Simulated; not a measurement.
## Band gap of PtS2/PtS2 (1T bilayer) from density functionals to GW

Wanted: a ladder of band gaps for PtS2/PtS2 (1T bilayer), from density functionals to G0W0.

Program: an electronic-structure code. Level of theory: density functionals, hybrids and G0W0, plane waves, PAW. Results are calculated unless marked as measured.

**1. The starting structure**

The cell holds 6 atoms: 2 Pt and 4 S. Its edges and angles: a = 3.542 Å, b = 3.542 Å, c = 40.100 Å, α = 90.0°, β = 90.0°, γ = 120.0°. Regions: layer 1 (PtS2), 3 atoms (1 Pt and 2 S); layer 2 (PtS2), 3 atoms (1 Pt and 2 S). Vacuum lies along c.

The structure was relaxed with PBE-D3(BJ). At the settings of the band run the largest force is still 0.08 eV/Å. The runs that relaxed it are not among those shown. Spin-orbit coupling is left out unless a step names it. The Coulomb interaction is cut off across the vacuum.

The logs state that the PAW files were generated under PBE.

**2. PBE on the 6×6×1 mesh**

Levels along a band path and on the mesh show where this functional puts the band edges.

This step: DFT, PBE, plane waves, PAW; PAW set soft_1.

input.yaml reads:

```yaml
crystal:
  lattice:
    - [3.5417747364, 0.0, 0.0]
    - [-1.7708873682, 3.0672668962, 0.0]
    - [0.0, 0.0, 40.1]
  atoms:
    - { symbol: Pt, position: [0.0, 0.0, 0.4256054526] }
    - { symbol: S, position: [0.3333333333, 0.6666666667, 0.4564877211] }
    - { symbol: S, position: [0.6666666667, 0.3333333333, 0.3946375626] }
    - { symbol: Pt, position: [0.6666666667, 0.3333333333, 0.5743945474] }
    - { symbol: S, position: [0.0, 0.0, 0.6053624374] }
    - { symbol: S, position: [0.3333333333, 0.6666666667, 0.5435122789] }
  periodic: [true, true, false]
kpoints:
  mp_grid: { grid: [6, 6, 1] }
  band_path:
    path:
      - [0, 0, 0]
      - [0.5, 0, 0]
      - [0.3333333333333, 0.3333333333333, 0]
      - [0, 0, 0]
    npoints: 10
hamiltonian:
  xc: pbe
  pseudopotentials: { kind: paw, paw: { folder: soft_1 } }
scf:
  occupations: { method: fermi_dirac, width: 0.02 }
  n_extra_bands: 6
output:
  eigenvalues: true
  forces: true
  stress: true
  write_density: true
  write_potential: true
  elf: true
  volumetric_format: npy
```

Run with:

```
$ dft run input.yaml --threads 4 --pin off --max-ram 17510MiB --backend cpu --events-out ev --progress --plain --runs-dir out
```

Numbers of over 12 decimals in the logs are rounded to 6 here.

The log of the run:

```text
scf.n_extra_bands = 6 over 30 filled bands (N_el = 60.0): the run solves 36 bands
Engine: dft, aarch64-unknown-linux-gnu
Pseudopotentials: kind: paw
Pseudopotential: Pt, paw, valence charge 18, recommended cutoff 420 eV (normal), soft_1/Pt.paw
Pseudopotential: S, paw, valence charge 6, recommended cutoff 420 eV (normal), soft_1/S.paw
Functional definition: PBE
  parameter kappa = 0.804
  parameter beta = 0.066725
  exchange = pbe_x(kappa = kappa, mu = beta*pi^2/3)
  correlation = pbe_c(beta = beta)
Crystal: 6 atoms, lattice volume = 435.629 Å³
Basis set: ecut = 420 eV, 8445 PW (Γ), exchange–correlation on 48×48×540 points (8 copies of the dense FFT grid, shifted against one another)
Bands: 36, of which v1, the nominal top of the filled ones, is band 30 counted from 1 (29 counted from 0)
Symmetry: 12 space group operations
Space group: P-3m1 (ITA 164), of the structure as read, at distance tolerance 7.6e-5 Å
k-points: 7 of 36
Non-local potential: Pt, projectors of the file, l = 0: 3, l = 1: 2, l = 2: 2, l = 3: 1
Non-local potential: S, projectors of the file, l = 0: 2, l = 1: 2, l = 2: 1
PAW form: soft (Blöchl's): semilocal exchange-correlation on the pseudo side does not see the compensation charge
PAW one-centre angular grid: Pt, 590 points (default); XC on 64 Gauss nodes
PAW one-centre angular grid: S, 110 points (default); XC on 64 Gauss nodes
Initial density: superposition of atomic densities (neutral atoms: chi_scale 0, normalization atom)
Initial wavefunctions: pseudopotential atomic-orbital guess
Functional: x = pbe(κ = 0.804, μ = 0.219515), c = pbe(β = 0.066725)
SCF iter   1: F=—  HF=-28662.489962 eV  |F-HF|=—  |Δ(HF+E_count)|=         —  Δρ=5.14e-2  dr2=1.40e1  ethr=3.10e-3  ⟨swp⟩=18.1  Hψ=2047  notcnv=0
preconditioner: auto → Resta (q_TF=auto, 1.961 Å⁻¹)  ε∞=2.9  [insulator: Δε(μ)=1.730 eV  Ē_g=8.492 eV  σ=0.020 eV  W_gap=1.00  n_scr=24 (ndim 8)  ℏωp=11.8 eV  f_vac=0.699  D(μ)=0.00/eV (n_scr^D=0)  ε∞_Penn≈2.9  vacuum switching on, ρ_ref=5.2e-3 e/Å³]
SCF iter   2: F=—  HF=-28660.815725 eV  |F-HF|=—  |Δ(HF+E_count)|=    1.67e0  Δρ=2.64e-2  dr2=5.16e0  ethr=3.10e-3  ⟨swp⟩=4.9  Hψ=862  notcnv=0  defer=14
SCF iter   3: F=—  HF=-28659.837391 eV  |F-HF|=—  |Δ(HF+E_count)|=   9.78e-1  Δρ=1.08e-2  dr2=1.78e-1  ethr=3.10e-3  ⟨swp⟩=4.1  Hψ=608  notcnv=0  defer=14
SCF iter   4: F=—  HF=-28659.838786 eV  |F-HF|=—  |Δ(HF+E_count)|=   1.39e-3  Δρ=2.16e-3  dr2=3.40e-2  ethr=2.97e-4  ⟨swp⟩=3.4  Hψ=624  notcnv=0  defer=14
SCF iter   5: F=—  HF=-28659.835733 eV  |F-HF|=—  |Δ(HF+E_count)|=   3.05e-3  Δρ=1.02e-3  dr2=2.15e-2  ethr=5.66e-5  ⟨swp⟩=3.9  Hψ=487  notcnv=0  defer=14
SCF iter   6: F=—  HF=-28659.833514 eV  |F-HF|=—  |Δ(HF+E_count)|=   2.22e-3  Δρ=3.03e-4  dr2=2.93e-4  ethr=3.58e-5  ⟨swp⟩=3.3  Hψ=419  notcnv=0  defer=14
SCF iter   7: F=—  HF=-28659.834049 eV  |F-HF|=—  |Δ(HF+E_count)|=   5.35e-4  Δρ=3.60e-4  dr2=1.09e-3  ethr=4.89e-7  ⟨swp⟩=3.7  Hψ=630  notcnv=0  defer=14
SCF iter   8: F=—  HF=-28659.833869 eV  |F-HF|=—  |Δ(HF+E_count)|=   1.81e-4  Δρ=8.46e-5  dr2=6.04e-5  ethr=4.89e-7  ⟨swp⟩=3.7  Hψ=569  notcnv=0  defer=14
SCF iter   9: F=—  HF=-28659.833868 eV  |F-HF|=—  |Δ(HF+E_count)|=   7.47e-7  Δρ=1.81e-5  dr2=4.29e-6  ethr=1.01e-7  ⟨swp⟩=3.3  Hψ=536  notcnv=0  defer=14
SCF iter  10: F=—  HF=-28659.833868 eV  |F-HF|=—  |Δ(HF+E_count)|=   8.15e-8  Δρ=5.37e-6  dr2=3.30e-7  ethr=7.14e-9  ⟨swp⟩=3.3  Hψ=512  notcnv=0  defer=14
SCF iter  11: F=-28659.833868 eV  HF=-28659.833868 eV  |F-HF|=9.83e-9  |Δ(HF+E_count)|=   1.11e-8  Δρ=1.08e-6  dr2=1.38e-8  ethr=1.67e-10  ⟨swp⟩=30.4  Hψ=3053  notcnv=0
SCF 1 converged in 11 iterations: F = -28659.833868 eV  dr2 = 1.38e-8
[...]
NSCF: frozen V_eff on 31 k-points
SCF converged after 11 iterations
Free energy (F): -28659.833868 eV
Harris-Foulkes:  -28659.833868 eV  (|F-HF|=9.83e-9)
Internal energy: -28659.833868 eV  (E = F + TS)
E sigma→0 (E₀):  -28659.833868 eV
Fermi energy:    -5.205673 eV
--- Per-component energies (eV) ---
  E_band       = -1616.258904
  E_kinetic    = 1611.241851
  E_local      = -199875.303071  (includes V_loc(G=0)·N_el)
  E_nonlocal   = 543.751548
  E_hartree    = 98824.262350
  E_xc         = -818.826311
  E_vxc        = -871.676184  (∫ρ·V_xc dr)
  E_paw        = -21400.811645  (= ΣΔE_a)
  E_vpaw       = -672.831807  (= ΣTr[D̂ρ^β])
  E_aug_tail   = 0.002223  (compensation charges beyond the density's cutoff)
  E_ewald      = 92455.849188
  E_smearing   = -0.000000  (= −TS)
  E_closure    = -0.000000  (closes the sum)
  Σ components = -28659.833868   (vs F -28659.833868, Δ=0.00e0)
--- Forces (eV/Å), atoms counted from 1 ---
  atom   1  Pt     0.00000000    -0.00000000    -0.06156059
  atom   2  S      0.00000000     0.00000000    -0.02720561
  atom   3  S      0.00000000     0.00000000    -0.07521654
  atom   4  Pt     0.00000000     0.00000000     0.06156059
  atom   5  S      0.00000000    -0.00000000     0.07521654
  atom   6  S      0.00000000     0.00000000     0.02720561
  max |Σ_I F_I| component: 1.39e-17 eV/Å
--- 2D stress c σ (N/m, compression-positive) ---
        2.896201      -0.000000       0.000000
        0.000000       2.896201       0.000000
        0.000000       0.000000       0.000000
  P = ½ c Tr σ = 2.8962 N/m
--- Band table (eV; the first three rows and the last of 7) ---
  k-point 0: bands = [... 26 lower, -6.6283, -6.5803, -6.5803, -6.5316, -3.1539, -3.1539, -3.0694, -3.0694, ... 2 higher]
  k-point 1: bands = [... 26 lower, -6.5129, -6.4970, -6.4386, -6.0383, -4.3626, -4.1917, -3.4926, -3.4075, ... 2 higher]
  k-point 2: bands = [... 26 lower, -7.1937, -7.1580, -6.9473, -6.6044, -4.3133, -3.9474, -3.5401, -3.4416, ... 2 higher]
  k-point 6: bands = [... 26 lower, -7.2480, -7.0544, -7.0544, -6.8501, -4.2913, -4.1903, -4.1903, -4.0466, ... 2 higher]
```

Run time: 5.6 s. Hardware: 4 threads of Arm Neoverse V2, shared host; peak memory 0.78 GiB.

This step gave:

- filled bands: 30
- gap: 1.340 eV
- valence top at: k = (0.100, 0.100, 0.000)
- conduction bottom at: k = (0.250, 0.000, 0.000)
- least direct gap: 1.493 eV
- cell height: 40.1 Å
- thickness between outer atoms: 8.450 Å
- ionisation potential (top face): 6.023 eV
- electron affinity (top face): 4.683 eV

Over mesh and path the gap is 1.340 eV, from k = (0.100, 0.100, 0.000) to k = (0.250, 0.000, 0.000). The least direct gap found is 1.493 eV, at k = (0.200, 0.000, 0.000). On the 6×6×1 mesh alone the same run gives 1.676 eV, so that mesh misses an edge of PBE: 1.676 − 1.340 = +0.336 eV.

**3. PBE+SOC on the 6×6×1 mesh**

This run has two-component orbitals with spin-orbit coupling.

This step: DFT, PBE with spin-orbit coupling, plane waves, PAW; PAW set soft_1.

input.yaml: that of step 2 with these lines changed.

```diff
@@ -17,13 +17,18 @@
     path:
-      - [0, 0, 0]
-      - [0.5, 0, 0]
-      - [0.3333333333333, 0.3333333333333, 0]
-      - [0, 0, 0]
-    npoints: 10
+      - [0.0, 0.0, 0.0]
+      - [0.5, 0.0, 0.0]
+      - [0.3333333333, 0.3333333333, 0.0]
+      - [0.1, 0.1, 0.0]
+      - [0.25, 0.0, 0.0]
+      - [0.2, 0.0, 0.0]
+    npoints: 1
 hamiltonian:
   xc: pbe
-  pseudopotentials: { kind: paw, paw: { folder: soft_1 } }
+  pseudopotentials: { kind: paw_fr, paw: { folder: soft_1 } }
 scf:
-  occupations: { method: fermi_dirac, width: 0.02 }
-  n_extra_bands: 6
+  occupations: { method: fixed }
+  n_extra_bands: 12
+magnetization:
+  noncollinear: true
+  spin_orbit: true
 output:
@@ -32,5 +37 @@
   stress: true
-  write_density: true
-  write_potential: true
-  elf: true
-  volumetric_format: npy
```

The log of the run:

```text
[...]
non-collinear run that drives no moment, with spin-orbit: no starting moment large enough to seed its density (crystal.atoms[].spin), no starting occupations that ask for one, no magnetisation constraint and no magnetic field, so the semilocal B_xc is pinned to zero
Crystal: 6 atoms, lattice volume = 435.629 Å³
Basis set: ecut = 420 eV, 8445 PW (Γ), exchange–correlation on 48×48×540 points (8 copies of the dense FFT grid, shifted against one another)
Bands: 72, of which v1, the nominal top of the filled ones, is band 60 counted from 1 (59 counted from 0)
Symmetry: 12 space group operations + 12 with time reversal
[...]
k-points: 7 of 36
Projection manifold: j_resolved (fully-relativistic pseudo-atomic orbitals)
[...]
atom   2  S     -0.00000000    -0.00000000    -0.00302285
  atom   3  S      0.00000000     0.00000000    -0.09942389
  atom   4  Pt     0.00000000     0.00000000     0.06355378
  atom   5  S      0.00000000    -0.00000000     0.09942389
  atom   6  S      0.00000000     0.00000000     0.00302285
  max |Σ_I F_I| component: 2.73e-17 eV/Å
--- 2D stress c σ (N/m, compression-positive) ---
        2.927600       0.000000       0.000000
        0.000000       2.927600       0.000000
        0.000000       0.000000       0.000000
  P = ½ c Tr σ = 2.9276 N/m
--- Band table (eV; the first three rows and the last of 7) ---
  k-point 0: bands = [... 56 lower, -6.5166, -6.5166, -6.4945, -6.4945, -3.2761, -3.2761, -3.1951, -3.1951, ... 8 higher]
  k-point 1: bands = [... 56 lower, -6.3506, -6.3506, -6.0194, -6.0194, -4.3475, -4.3475, -4.1860, -4.1860, ... 8 higher]
  k-point 2: bands = [... 56 lower, -6.8132, -6.8132, -6.5420, -6.5420, -4.2858, -4.2858, -3.9387, -3.9387, ... 8 higher]
  k-point 6: bands = [... 56 lower, -6.9479, -6.9479, -6.8217, -6.8217, -4.2691, -4.2691, -4.2094, -4.2094, ... 8 higher]
[key lines of the parts left out:]
SCF converged after 12 iterations
Magnetization: |M| = 0.0000 μB,  M = (+0.0000, +0.0000, +0.0000) μB
Free energy (F): -28729.238066 eV
Fermi energy:    -6.019392 eV
```

It took 24 s on 4 threads; peak memory 1.9 GiB.

This step gave:

| Quantity | Value |
| --- | --- |
| gap | 1.362 eV |
| valence top at | k = (0.100, 0.100, 0.000) |
| conduction bottom at | k = (0.250, 0.000, 0.000) |
| least direct gap | 1.495 eV |
| cell height | 40.1 Å |
| thickness between outer atoms | 8.450 Å |
| ionisation potential (top face) | 6.006 eV |
| electron affinity (top face) | 4.644 eV |

Over mesh and listed points the gap is 1.362 eV, from k = (0.100, 0.100, 0.000) to k = (0.250, 0.000, 0.000). The least direct gap found is 1.495 eV, at k = (0.200, 0.000, 0.000). On the 6×6×1 mesh alone the same run gives 1.672 eV, so that mesh misses an edge of PBE+SOC: 1.672 − 1.362 = +0.310 eV. PBE+SOC against PBE: 1.362 − 1.340 = +0.022 eV, with the same mesh, set of files (read in its fully relativistic form for the spin-orbit run) and cutoff, and both edges at the same k points. The spin-orbit run sees mesh and listed points alone, so its gap is an upper bound: the coupling can move an edge off these points, and the change over the zone, its sign included where it is small, is not known.

**4. HSE06 on the 6×6×1 mesh**

HSE06 mixes in a quarter of exact exchange at short range.

This step: DFT, HSE06, plane waves, PAW; PAW set soft_1.

input.yaml: that of step 3 with these lines changed.

```diff
@@ -25,13 +25,12 @@
 hamiltonian:
-  xc: pbe
-  pseudopotentials: { kind: paw_fr, paw: { folder: soft_1 } }
+  xc: hse06
+  pseudopotentials: { kind: paw, paw: { folder: soft_1 } }
 scf:
   occupations: { method: fixed }
-  n_extra_bands: 12
-magnetization:
-  noncollinear: true
-  spin_orbit: true
+  n_extra_bands: 6
 output:
   eigenvalues: true
-  forces: true
-  stress: true
+  write_density: true
+  write_potential: true
+  elf: true
+  volumetric_format: npy
```

The log of the run:

```text
[...]
davidson cushion auto → on  (no smearing: the cushion is to keep the highest requested band from converging to the state above it; pin scf.eigensolver.cushion to override)
Crystal: 6 atoms, lattice volume = 435.629 Å³
Basis set: ecut = 420 eV, 8445 PW (Γ)
Bands: 36, of which v1, the nominal top of the filled ones, is band 30 counted from 1 (29 counted from 0)
Symmetry: 12 space group operations
[...]
k-points: 7 of 36
[...]
k-point 0: bands = [... 26 lower, -7.1719, -7.1202, -7.1202, -7.1182, -2.8964, -2.8964, -2.8042, -2.8042, ... 2 higher]
  k-point 1: bands = [... 26 lower, -7.2008, -7.1761, -7.1513, -6.6813, -4.2075, -4.0157, -3.2320, -3.1386, ... 2 higher]
  k-point 2: bands = [... 26 lower, -8.0050, -7.9634, -7.7385, -7.3432, -4.1229, -3.7421, -3.2667, -3.1568, ... 2 higher]
  k-point 6: bands = [... 26 lower, -8.2938, -8.0639, -8.0639, -7.8111, -4.0577, -3.9552, -3.9552, -3.8017, ... 2 higher]
  the weakly bound empty levels are not read free of the cell's end (exact_exchange)
[key lines of the parts left out:]
Free energy (F): -28666.211779 eV
Fermi energy:    -6.681293 eV
```

Wall time 2.2 min (4 threads); peak memory 6.5 GiB.

This step gave:

```
gap                             : 2.137 eV
valence top at                  : k = (0.100, 0.100, 0.000)
conduction bottom at            : k = (0.250, 0.000, 0.000)
least direct gap                : 2.281 eV
ionisation potential (top face) : 6.662 eV
electron affinity (top face)    : 4.526 eV
exact-exchange fraction         : 0.25
```

Over mesh and listed points the gap is 2.137 eV, from k = (0.100, 0.100, 0.000) to k = (0.250, 0.000, 0.000). The least direct gap found is 2.281 eV, at k = (0.200, 0.000, 0.000). On the 6×6×1 mesh alone the same run gives 2.474 eV, so that mesh misses an edge of HSE06: 2.474 − 2.137 = +0.337 eV. HSE06 against PBE: 2.137 − 1.340 = +0.797 eV, with the same mesh, files and cutoff, and both edges at the same k points. The program's warnings for this run: xc potential rough in thin density.

(Part 1 of 2 ends here.)

[Paths, hosts, dates, memory and timing lines, banners, echoed tables and standing remarks are left out of the program output.]

[Logs are printed without paths, hosts, clocks, repeated set-up lines and the standing remarks that a program may print on its own settings, such as how far it seeks lower states.]

[Runs of the session that timed out or met a known fault of the program may be left out.]

[Cells called generated may have been cut or substituted from an entry of the Crystallography Open Database or the Materials Project.]

[Hosts, paths, dates, database ids (printed as entryN), source tags and the programs' standing remarks are cut or masked in the printed files.]
